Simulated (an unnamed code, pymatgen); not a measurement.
# Powder indexing, worked

Radiation: neutrons of λ = 2.52 Å. One phase. Its formula is Ca2MgSn2.

Calculated pattern (pymatgen): kinematic powder neutron diffraction, constant wavelength, bound coherent scattering lengths of natural elements, Lorentz factor 1/(sin² θ cos θ), nuclear scattering alone, isotropic B of 0.97 Å² (Sn), 1.01 Å² (Ca) and 1.6 Å² (Mg). Listed are lines of intensity 1 or more between 10° and 90°.

2θ in degrees (relative intensity): 31.407 (20), 35.408 (5.5), 39.046 (1.4), 50.940 (68), 53.464 (18), 56.402 (27), 58.531 (27), 59.008 (100), 65.546 (22), 66.002 (38), 73.257 (4.8), 74.918 (8.6), 77.179 (15), 79.012 (2.5), 79.841 (6.7), 83.464 (1.1), 88.288 (8.2), 89.468 (2.5), 89.884 (16)

**Task.** Index the lines, give the cell and say what the absences tell of the space group.

The lines index on orthorhombic axes, where 1/d² = h²/a² + k²/b² + l²/c². Least squares over the listed lines gives 1/a² = 0.046713, 1/b² = 0.023631 and 1/c² = 0.011535 Å⁻².

```
2θ (°)  1/d² obs  hkl  1/d² calc
31.407   0.04614  002    0.04614
35.408   0.05825  101    0.05825
39.046   0.07035  110    0.07034
50.940   0.11649  112    0.11649
53.464   0.12745  013    0.12745
56.402   0.14066  022    0.14067
58.531   0.15053  103    0.15053
59.008   0.15277  121    0.15277
65.546   0.18457  004    0.18457
66.002   0.18685  200    0.18685
73.257   0.22421  031    0.22421
74.918   0.23299  202    0.23299
77.179   0.24505  123    0.24506
79.012   0.25491  114    0.25491
79.841   0.25939  130    0.25939
83.464   0.27909  024    0.27909
88.288   0.30553  132    0.30553
89.468   0.31202  015    0.31202
89.884   0.31430  213    0.31430
```

Cell: a = 4.6268 Å, b = 6.5052 Å, c = 9.3107 Å; volume 280.2 Å³. The axes may be named in another order, which changes the symbols below.

All indices obey h+k+l=2n, so the lattice is body-centred (I). The space group sets no further condition on zones or rows. Absences alone leave I222, I2_12_12_1, I2mm, Im2m, Imm2 and Immm; intensities must choose among them.

In the model, 2 formula units of Ca2MgSn2 fill the cell, 28.0 Å³ a site, density 4.05 g/cm³.

The structure behind the pattern is Ca2MgSn2 in Immm (no. 71):

```
site  atom    x       y       z
  4h    Sn  1/2  0.2722       0
  4j    Ca    0     1/2  0.8000
  2a    Mg    0       0       0
```

The structure is made up (other elements in a known structure type) and was relaxed with DFT (PBEsol) in that symmetry; it need not be stable.

Run times and hardware (Ca2MgSn2), all on 4 threads of AMD EPYC 7B13 (Zen 3), shared host:

| program | run | level | atoms | k-mesh | cutoff | wall time |
| --- | --- | --- | --- | --- | --- | --- |
| pymatgen | neutron powder pattern | – | – | – | – | 1.3 s |
| unnamed code | cell relaxation | PBEsol | 5 | 7×7×7 | 420 eV | 15 s |

[Logs are printed without paths, hosts, clocks, repeated set-up lines and the standing remarks that a program may print on its own settings, such as how far it seeks lower states.]

[A formula made up here can match a known compound.]
